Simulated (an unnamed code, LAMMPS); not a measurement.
# N in place of O at several sites of glassy 67P2O5-33MgO (mol %) (80 atoms), part 2 of 4

Aim: make N in place of O at several sites of glassy 67P2O5-33MgO (mol %) (80 atoms), relax each, and compare their energies.

unnamed code; Kohn-Sham DFT, PBE, PAW (set soft_2), plane waves.

The cell: 20 P, 5 Mg and 55 O. The quench rate of 25 K/ps far exceeds what a furnace or splat quench reaches. The network of bonds at the start is that of the classical potential that made the cell. Sampling is at Γ alone, for a cell whose shortest periodic width is 10 Å.

So far. Step 2 (Single point at the start): The r.m.s. force at the start is 1.5 eV/Å.

## 3. Relaxation

The atoms are relaxed in the fixed cell, aiming at the force tolerance of the input.

File input.yaml:

```yaml
crystal:
  lattice:
    - [9.9517, 0.0, 0.0]
    - [0.0, 9.9517, 0.0]
    - [0.0, 0.0, 9.9517]
  atoms:
    [... the 80 atom lines of step 2 ...]
kpoints:
  mp_grid: { grid: [1, 1, 1] }
hamiltonian:
  xc: pbe
scf:
  occupations: { method: fixed }
output:
  forces: true
relax:
  f_tol: 0.05
  max_steps: 120
```

On the command line:

```sh
$ dft run input.yaml --threads 4 --pin off --max-ram 8192MiB --backend cpu --events-out ev --progress --plain --runs-dir out
```

Numbers of over 12 decimals in the logs are rounded to 6 here.

The log of the run:

```text
[...]
Crystal: 80 atoms, lattice volume = 985.580 Å³
Basis set: ecut = 420 eV, 19309 PW (Γ), exchange–correlation on 144×144×144 points (8 copies of the dense FFT grid, shifted against one another)
Bands: 320, of which v1, the nominal top of the filled ones, is band 240 counted from 1 (239 counted from 0)
Symmetry: 1 space group operations
[...]
k-points: 1
[...]
SCF iter   1: F=—  HF=-55961.151610 eV  |F-HF|=—  |Δ(HF+E_count)|=         —  Δρ=5.01e-3  dr2=3.20e-1  ethr=1.77e-3  ⟨swp⟩=7.0  Hψ=1174  notcnv=0  defer=78
[...]
SCF iter   6: F=-55961.080050 eV  HF=-55961.080042 eV  |F-HF|=8.06e-6  |Δ(HF+E_count)|=   3.54e-6  Δρ=6.34e-5  dr2=3.20e-5  ethr=1.30e-8  ⟨swp⟩=4.0  Hψ=1340  notcnv=0
SCF 1 converged in 6 iterations: F = -55961.080050 eV  dr2 = 3.20e-5
[...]
relax step   1: F+E_penalty+E_count = -55961.08005007 eV  Δ(F+E_penalty+E_count) = +0.000e0 eV  max|allowed force component| = 5.973e0 eV/Å  Δτ_max = 0.0000 Å  (6 SCF iters, dr2 threshold 6.25e-5 eV, accepted)
[... from here on, the SCF cycles and remarks between the steps are left out ...]
relax step   2: F+E_penalty+E_count = -55964.62493732 eV  Δ(F+E_penalty+E_count) = -3.545e0 eV  max|allowed force component| = 4.139e0 eV/Å  Δτ_max = 0.1704 Å  (7 SCF iters, dr2 threshold 1.00e-4 eV, accepted)
relax step   3: F+E_penalty+E_count = -55967.55219560 eV  Δ(F+E_penalty+E_count) = -2.927e0 eV  max|allowed force component| = 1.237e0 eV/Å  Δτ_max = 0.1958 Å  (7 SCF iters, dr2 threshold 1.00e-4 eV, accepted)
relax step   4: F+E_penalty+E_count = -55968.51269553 eV  Δ(F+E_penalty+E_count) = -9.605e-1 eV  max|allowed force component| = 6.138e-1 eV/Å  Δτ_max = 0.2000 Å  (6 SCF iters, dr2 threshold 1.00e-4 eV, accepted)
relax step   5: F+E_penalty+E_count = -55969.09707225 eV  Δ(F+E_penalty+E_count) = -5.844e-1 eV  max|allowed force component| = 3.089e-1 eV/Å  Δτ_max = 0.2000 Å  (7 SCF iters, dr2 threshold 3.37e-5 eV, accepted)
relax step   6: F+E_penalty+E_count = -55969.31381543 eV  Δ(F+E_penalty+E_count) = -2.167e-1 eV  max|allowed force component| = 2.825e-1 eV/Å  Δτ_max = 0.2000 Å  (7 SCF iters, dr2 threshold 2.35e-5 eV, accepted)
relax step   7: F+E_penalty+E_count = -55969.42009256 eV  Δ(F+E_penalty+E_count) = -1.063e-1 eV  max|allowed force component| = 5.418e-1 eV/Å  Δτ_max = 0.1944 Å  (7 SCF iters, dr2 threshold 2.02e-5 eV, accepted)
relax step   8: F+E_penalty+E_count = -55969.53957813 eV  Δ(F+E_penalty+E_count) = -1.195e-1 eV  max|allowed force component| = 3.843e-1 eV/Å  Δτ_max = 0.2000 Å  (6 SCF iters, dr2 threshold 1.00e-4 eV, accepted)
relax step   9: F+E_penalty+E_count = -55969.63978509 eV  Δ(F+E_penalty+E_count) = -1.002e-1 eV  max|allowed force component| = 2.865e-1 eV/Å  Δτ_max = 0.1936 Å  (6 SCF iters, dr2 threshold 7.44e-5 eV, accepted)
relax step  10: F+E_penalty+E_count = -55969.70380659 eV  Δ(F+E_penalty+E_count) = -6.402e-2 eV  max|allowed force component| = 3.947e-1 eV/Å  Δτ_max = 0.1942 Å  (6 SCF iters, dr2 threshold 4.13e-5 eV, accepted)
relax step  11: F+E_penalty+E_count = -55969.86362324 eV  Δ(F+E_penalty+E_count) = -1.598e-1 eV  max|allowed force component| = 2.854e-1 eV/Å  Δτ_max = 0.2000 Å  (6 SCF iters, dr2 threshold 8.66e-5 eV, accepted)
relax step  12: F+E_penalty+E_count = -55969.92680507 eV  Δ(F+E_penalty+E_count) = -6.318e-2 eV  max|allowed force component| = 2.551e-1 eV/Å  Δτ_max = 0.1955 Å  (6 SCF iters, dr2 threshold 4.26e-5 eV, accepted)
relax step  13: F+E_penalty+E_count = -55969.95126779 eV  Δ(F+E_penalty+E_count) = -2.446e-2 eV  max|allowed force component| = 2.456e-1 eV/Å  Δτ_max = 0.0486 Å  (6 SCF iters, dr2 threshold 3.40e-5 eV, accepted)
relax step  14: F+E_penalty+E_count = -55970.04895331 eV  Δ(F+E_penalty+E_count) = -9.769e-2 eV  max|allowed force component| = 6.301e-1 eV/Å  Δτ_max = 0.2000 Å  (7 SCF iters, dr2 threshold 4.82e-5 eV, accepted)
relax step  15: F+E_penalty+E_count = -55970.28697180 eV  Δ(F+E_penalty+E_count) = -2.380e-1 eV  max|allowed force component| = 1.105e0 eV/Å  Δτ_max = 0.2000 Å  (6 SCF iters, dr2 threshold 1.00e-4 eV, accepted)
relax step  16: F+E_penalty+E_count = -55970.60696395 eV  Δ(F+E_penalty+E_count) = -3.200e-1 eV  max|allowed force component| = 1.171e0 eV/Å  Δτ_max = 0.1999 Å  (6 SCF iters, dr2 threshold 1.00e-4 eV, accepted)
relax step  17: F+E_penalty+E_count = -55970.81203534 eV  Δ(F+E_penalty+E_count) = -2.051e-1 eV  max|allowed force component| = 1.474e0 eV/Å  Δτ_max = 0.1948 Å  (6 SCF iters, dr2 threshold 1.00e-4 eV, accepted)
relax step  18: F+E_penalty+E_count = -55971.17425145 eV  Δ(F+E_penalty+E_count) = -3.622e-1 eV  max|allowed force component| = 2.910e-1 eV/Å  Δτ_max = 0.2000 Å  (6 SCF iters, dr2 threshold 1.00e-4 eV, accepted)
relax step  19: F+E_penalty+E_count = -55971.26244160 eV  Δ(F+E_penalty+E_count) = -8.819e-2 eV  max|allowed force component| = 2.999e-1 eV/Å  Δτ_max = 0.2000 Å  (8 SCF iters, dr2 threshold 5.29e-6 eV, accepted)
relax step  20: F+E_penalty+E_count = -55971.29163700 eV  Δ(F+E_penalty+E_count) = -2.920e-2 eV  max|allowed force component| = 4.432e-1 eV/Å  Δτ_max = 0.0476 Å  (6 SCF iters, dr2 threshold 5.62e-6 eV, accepted)
relax step  21: F+E_penalty+E_count = -55971.35031052 eV  Δ(F+E_penalty+E_count) = -5.867e-2 eV  max|allowed force component| = 1.968e-1 eV/Å  Δτ_max = 0.2000 Å  (6 SCF iters, dr2 threshold 1.00e-4 eV, accepted)
relax step  22: F+E_penalty+E_count = -55971.36638141 eV  Δ(F+E_penalty+E_count) = -1.607e-2 eV  max|allowed force component| = 2.377e-1 eV/Å  Δτ_max = 0.0431 Å  (6 SCF iters, dr2 threshold 7.64e-6 eV, accepted)
relax step  23: F+E_penalty+E_count = -55971.37515881 eV  Δ(F+E_penalty+E_count) = -8.777e-3 eV  max|allowed force component| = 1.587e-1 eV/Å  Δτ_max = 0.0295 Å  (5 SCF iters, dr2 threshold 1.11e-5 eV, accepted)
relax step  24: F+E_penalty+E_count = -55971.38355562 eV  Δ(F+E_penalty+E_count) = -8.397e-3 eV  max|allowed force component| = 6.695e-2 eV/Å  Δτ_max = 0.0473 Å  (6 SCF iters, dr2 threshold 1.12e-5 eV, accepted)
relax step  25: F+E_penalty+E_count = -55971.30194833 eV  Δ(F+E_penalty+E_count) = +8.161e-2 eV  max|allowed force component| = 3.599e-1 eV/Å  Δτ_max = 0.1948 Å  (11 SCF iters, rejected (line search))
relax step  26: F+E_penalty+E_count = -55971.38828063 eV  Δ(F+E_penalty+E_count) = -4.725e-3 eV  max|allowed force component| = 4.330e-1 eV/Å  Δτ_max = 0.0974 Å  (9 SCF iters, accepted)
relax step  27: F+E_penalty+E_count = -55971.39373291 eV  Δ(F+E_penalty+E_count) = -5.452e-3 eV  max|allowed force component| = 2.350e-1 eV/Å  Δτ_max = 0.1000 Å  (6 SCF iters, dr2 threshold 3.33e-5 eV, accepted)
relax step  28: F+E_penalty+E_count = -55971.40681420 eV  Δ(F+E_penalty+E_count) = -1.308e-2 eV  max|allowed force component| = 1.372e-1 eV/Å  Δτ_max = 0.1500 Å  (7 SCF iters, dr2 threshold 1.63e-5 eV, accepted)
relax step  29: F+E_penalty+E_count = -55971.41447018 eV  Δ(F+E_penalty+E_count) = -7.656e-3 eV  max|allowed force component| = 1.351e-1 eV/Å  Δτ_max = 0.0437 Å  (6 SCF iters, dr2 threshold 5.55e-6 eV, accepted)
relax step  30: F+E_penalty+E_count = -55971.39730929 eV  Δ(F+E_penalty+E_count) = +1.716e-2 eV  max|allowed force component| = 2.610e-1 eV/Å  Δτ_max = 0.1334 Å  (7 SCF iters, dr2 threshold 6.22e-6 eV, rejected (line search))
relax step  31: F+E_penalty+E_count = -55971.42763734 eV  Δ(F+E_penalty+E_count) = -1.317e-2 eV  max|allowed force component| = 9.737e-2 eV/Å  Δτ_max = 0.0632 Å  (9 SCF iters, accepted)
relax step  32: F+E_penalty+E_count = -55971.43601971 eV  Δ(F+E_penalty+E_count) = -8.382e-3 eV  max|allowed force component| = 1.257e-1 eV/Å  Δτ_max = 0.1000 Å  (7 SCF iters, dr2 threshold 4.93e-6 eV, accepted)
relax step  33: F+E_penalty+E_count = -55971.44044494 eV  Δ(F+E_penalty+E_count) = -4.425e-3 eV  max|allowed force component| = 7.283e-2 eV/Å  Δτ_max = 0.0286 Å  (5 SCF iters, dr2 threshold 8.21e-6 eV, accepted)
relax step  34: F+E_penalty+E_count = -55971.44164297 eV  Δ(F+E_penalty+E_count) = -1.198e-3 eV  max|allowed force component| = 7.356e-2 eV/Å  Δτ_max = 0.0956 Å  (9 SCF iters, accepted)
relax step  35: F+E_penalty+E_count = -55971.44369310 eV  Δ(F+E_penalty+E_count) = -2.050e-3 eV  max|allowed force component| = 4.837e-2 eV/Å  Δτ_max = 0.0136 Å  (7 SCF iters, accepted)
SCF converged after 7 iterations
Free energy (F): -55971.443693 eV
[...]
Internal energy: -55971.443693 eV  (E = F + TS)
E sigma→0 (E₀):  -55971.443693 eV
Fermi energy:    3.891271 eV
[...]
--- Forces (eV/Å), atoms counted from 1 ---
  atom   1  P      0.00546599     0.00111916    -0.00764723
  atom   2  P     -0.02267894    -0.00821496     0.03061280
  atom   3  P     -0.02033374    -0.04836949     0.00358848
  atom   4  P     -0.00963624     0.00810225    -0.01202520
  atom   5  P     -0.00665739     0.00249347    -0.01270875
  atom   6  P     -0.01382691    -0.02145533     0.00259301
  atom   7  P      0.00212984     0.01544016    -0.01452312
  atom   8  P     -0.01966225    -0.03994797     0.00340873
  atom   9  P     -0.00119020     0.00622995    -0.02343981
  atom  10  P      0.01119595    -0.02997287     0.00792770
  atom  11  P      0.02639148     0.01374126    -0.01737903
  atom  12  P     -0.00481886    -0.02154460    -0.00593685
  atom  13  P      0.01349921     0.00594684    -0.01202088
  atom  14  P     -0.01249734    -0.01428211     0.00830862
[...]
atom  79  O      0.00640331     0.00592212     0.00612871
  atom  80  O     -0.01028611     0.00854062     0.00306252
  max |Σ_I F_I| component: 1.30e-4 eV/Å
--- Relaxed structure (35 steps of the walk, 33 accepted, 0 SCFs on fresh bases) ---
  F+E_penalty+E_count = -55971.44369310 eV   max|allowed force component| = 4.837e-2 eV/Å
  atoms:
    - { symbol: P, position: [0.960078, 0.771968, 0.281614] }
    - { symbol: P, position: [0.281516, 1.060186, 0.853937] }
    - { symbol: P, position: [0.620031, 0.843480, 0.829468] }
    - { symbol: P, position: [0.805225, 0.380098, 0.042013] }
[...]
- { symbol: O, position: [0.072043, 0.270620, 0.691235] }
```

It took 3.5 min on 4 threads of Arm Neoverse V2, shared host; peak memory 1.1 GiB.

The relaxation converged after 35 steps, 10.4 eV below its start, with a largest force component of 0.048 eV/Å.

## 4. Single point at the relaxed geometry

One more single point at the end of the walk gives the fuller output and checks the residual forces.

File input.yaml:

```yaml
crystal:
  lattice:
    - [9.9517, 0.0, 0.0]
    - [0.0, 9.9517, 0.0]
    - [0.0, 0.0, 9.9517]
  atoms:
    - { symbol: P, position: [0.96008, 0.77197, 0.28161] }
    - { symbol: P, position: [0.28152, 0.06019, 0.85394] }
    - { symbol: P, position: [0.62003, 0.84348, 0.82947] }
    - { symbol: P, position: [0.80523, 0.3801, 0.04201] }
    - { symbol: P, position: [0.65215, 0.12402, 0.94574] }
    - { symbol: P, position: [0.17668, 0.16004, 0.34097] }
    [... 68 atom lines left out ...]
    - { symbol: O, position: [0.56319, 0.80796, 0.69182] }
    - { symbol: O, position: [0.99719, 0.65807, 0.87686] }
    - { symbol: O, position: [0.83519, 0.16522, 0.40126] }
    - { symbol: O, position: [0.63386, 0.34704, 0.39609] }
    - { symbol: O, position: [0.54025, 0.52135, 0.23087] }
    - { symbol: O, position: [0.07204, 0.27062, 0.69123] }
kpoints:
  mp_grid: { grid: [1, 1, 1] }
hamiltonian:
  xc: pbe
scf:
  occupations: { method: fixed }
output:
  forces: true
  stress: true
  populations: intrinsic
  dos:
    method: { smearing: { sigma: 0.1 } }
    de: 0.1
    projected: { site_lists: { Mg: [Mg], O: [O], P: [P] } }
  eigenvalues: true
  write_density: true
  write_potential: true
  volumetric_format: npy
```

The log of the run:

```text
[...]
Crystal: 80 atoms, lattice volume = 985.580 Å³
Basis set: ecut = 420 eV, 19309 PW (Γ), exchange–correlation on 144×144×144 points (8 copies of the dense FFT grid, shifted against one another)
Bands: 320, of which v1, the nominal top of the filled ones, is band 240 counted from 1 (239 counted from 0)
Symmetry: 1 space group operations
[...]
k-points: 1
[...]
SCF iter   1: F=—  HF=-55971.450142 eV  |F-HF|=—  |Δ(HF+E_count)|=         —  Δρ=3.41e-3  dr2=1.18e-1  ethr=1.77e-3  ⟨swp⟩=6.0  Hψ=1254  notcnv=0  defer=78
[...]
SCF iter   9: F=-55971.443688 eV  HF=-55971.443688 eV  |F-HF|=2.14e-8  |Δ(HF+E_count)|=   4.28e-8  Δρ=2.35e-6  dr2=6.05e-8  ethr=2.08e-11  ⟨swp⟩=26.0  Hψ=3839  notcnv=0
SCF 1 converged in 9 iterations: F = -55971.443688 eV  dr2 = 6.05e-8
[...]
SCF converged after 9 iterations
Free energy (F): -55971.443688 eV
[...]
Internal energy: -55971.443688 eV  (E = F + TS)
E sigma→0 (E₀):  -55971.443688 eV
Fermi energy:    3.891624 eV
[...]
--- Forces (eV/Å), atoms counted from 1 ---
  atom   1  P      0.00476553     0.00106066    -0.00661905
  atom   2  P     -0.02455723    -0.01102246     0.02939551
  atom   3  P     -0.01925453    -0.04866498     0.00087642
  atom   4  P     -0.01206253     0.00631129    -0.01024647
  atom   5  P     -0.00703006     0.00496301    -0.01138135
  atom   6  P     -0.01290406    -0.01968186     0.00126061
  atom   7  P      0.00469389     0.01728742    -0.01516589
  atom   8  P     -0.01840725    -0.04047226     0.00429305
  atom   9  P     -0.00237282     0.00924779    -0.02492472
  atom  10  P      0.01459566    -0.03297308     0.01062921
  atom  11  P      0.02496591     0.00971639    -0.01617239
  atom  12  P     -0.00459631    -0.02455925    -0.00725830
  atom  13  P      0.01451625     0.00518747    -0.01082730
  atom  14  P     -0.01469992    -0.01920081     0.00751371
[...]
atom  79  O      0.00704531     0.00985140     0.00410797
  atom  80  O     -0.00993590     0.00907130     0.00295772
  max |Σ_I F_I| component: 1.44e-4 eV/Å
--- Stress (GPa, compression-positive) ---
        2.998553       1.842783       0.223972
        1.842782      -0.845159      -1.352518
        0.223967      -1.352516      -2.295670
  P = ⅓ Tr σ = -0.0474 GPa (-0.474 kbar)
--- Band table (eV) ---
[...]
--- intrinsic populations: 80 sites ---
  site symbol       q [e]
     0      P      2.8471
     1      P      2.8656
     2      P      2.8393
[...]
79      O      7.0507
  spilling = 0.000000 (of n_electrons = 480.000000)
```

It took 15 s on 4 threads; peak memory 1.1 GiB.

Read from the output:

```yaml
free_energy: -55971.4437 eV
free_energy_per_atom: -699.6430 eV/atom
scf_cycles: 9
pressure: -0.04743 GPa
r_m_s_force_component: 0.01299 eV/Å
longest_force: 0.05234 eV/Å
fermi_energy: 3.892 eV
spacing_of_highest_filled_and_lowest_empty_level: 3.454 eV
```

[end of part 2 of 4]

[Logs are printed without paths, hosts, clocks, repeated set-up lines and the standing remarks that a program may print on its own settings, such as how far it seeks lower states.]

[Hosts, paths, dates, database ids (printed as entryN), source tags and the programs' standing remarks are cut or masked in the printed files.]
